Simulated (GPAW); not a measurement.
Computed results, one entry a study. Some values are withheld and marked by numbers in brackets.

```
Screening of a field by a 9-layer slab of Au(110)
1.0
     4.08000    0.00000    0.00000
     0.00000    2.88500    0.00000
     0.00000    0.00000   25.53998
Au
9
Direct
  0.00000 0.00000 0.27408
  0.50000 0.50000 0.33056
  0.00000 0.00000 0.38704
  0.50000 0.50000 0.44352
  0.00000 0.00000 0.50465
  0.50000 0.50000 0.56416
  0.00000 0.00000 0.62349
  0.50000 0.50000 0.68584
  0.00000 0.00000 0.74046
# method: GPAW, PAW setups; slab in vacuum (and 2 further levels or steps)
# program: GPAW 26.7.0
# settings of one run: mode pw, cutoff 400 eV, PBE, k mesh (8, 11), fermi-dirac smearing, smearing width 0.1 eV, nbands 160, dipole on, probe 4.8 Å
# cost: 10 runs, 79 min in all on 1 thread of AMD EPYC 9B45 (Zen 5), shared host (the runs of this entry)
# notes: The in-plane lattice was kept as typed, which isn’t the functional’s own and leaves some strain; spin-orbit coupling and temperature are left out.
# work function, upper and lower face: 4.973 and 4.948 eV
# dipole along the normal: -0.0023 e Å, near the numerical noise
# induced dipole per field: [1]
# out-of-plane polarisability per area, α/(ε0 A): 14.6 Å
```

**Question.** What are the withheld values?

[1] induced dipole per field (Au(110)): 0.947 e Å per V/Å. The field induces 0.947 e Å per V/Å, a polarisable thickness α/(ε0 A) of 14.6 Å beside 11.9 Å between the outermost nuclei. A perfect conductor would give the distance between its two image planes; a dielectric of thickness t gives t(1 - 1/ε).

[Logs are printed without paths, hosts, clocks, repeated set-up lines and the standing remarks that a program may print on its own settings, such as how far it seeks lower states.]

[Hosts, paths, dates, database ids (printed as entryN), source tags and the programs' standing remarks are cut or masked in the printed files.]
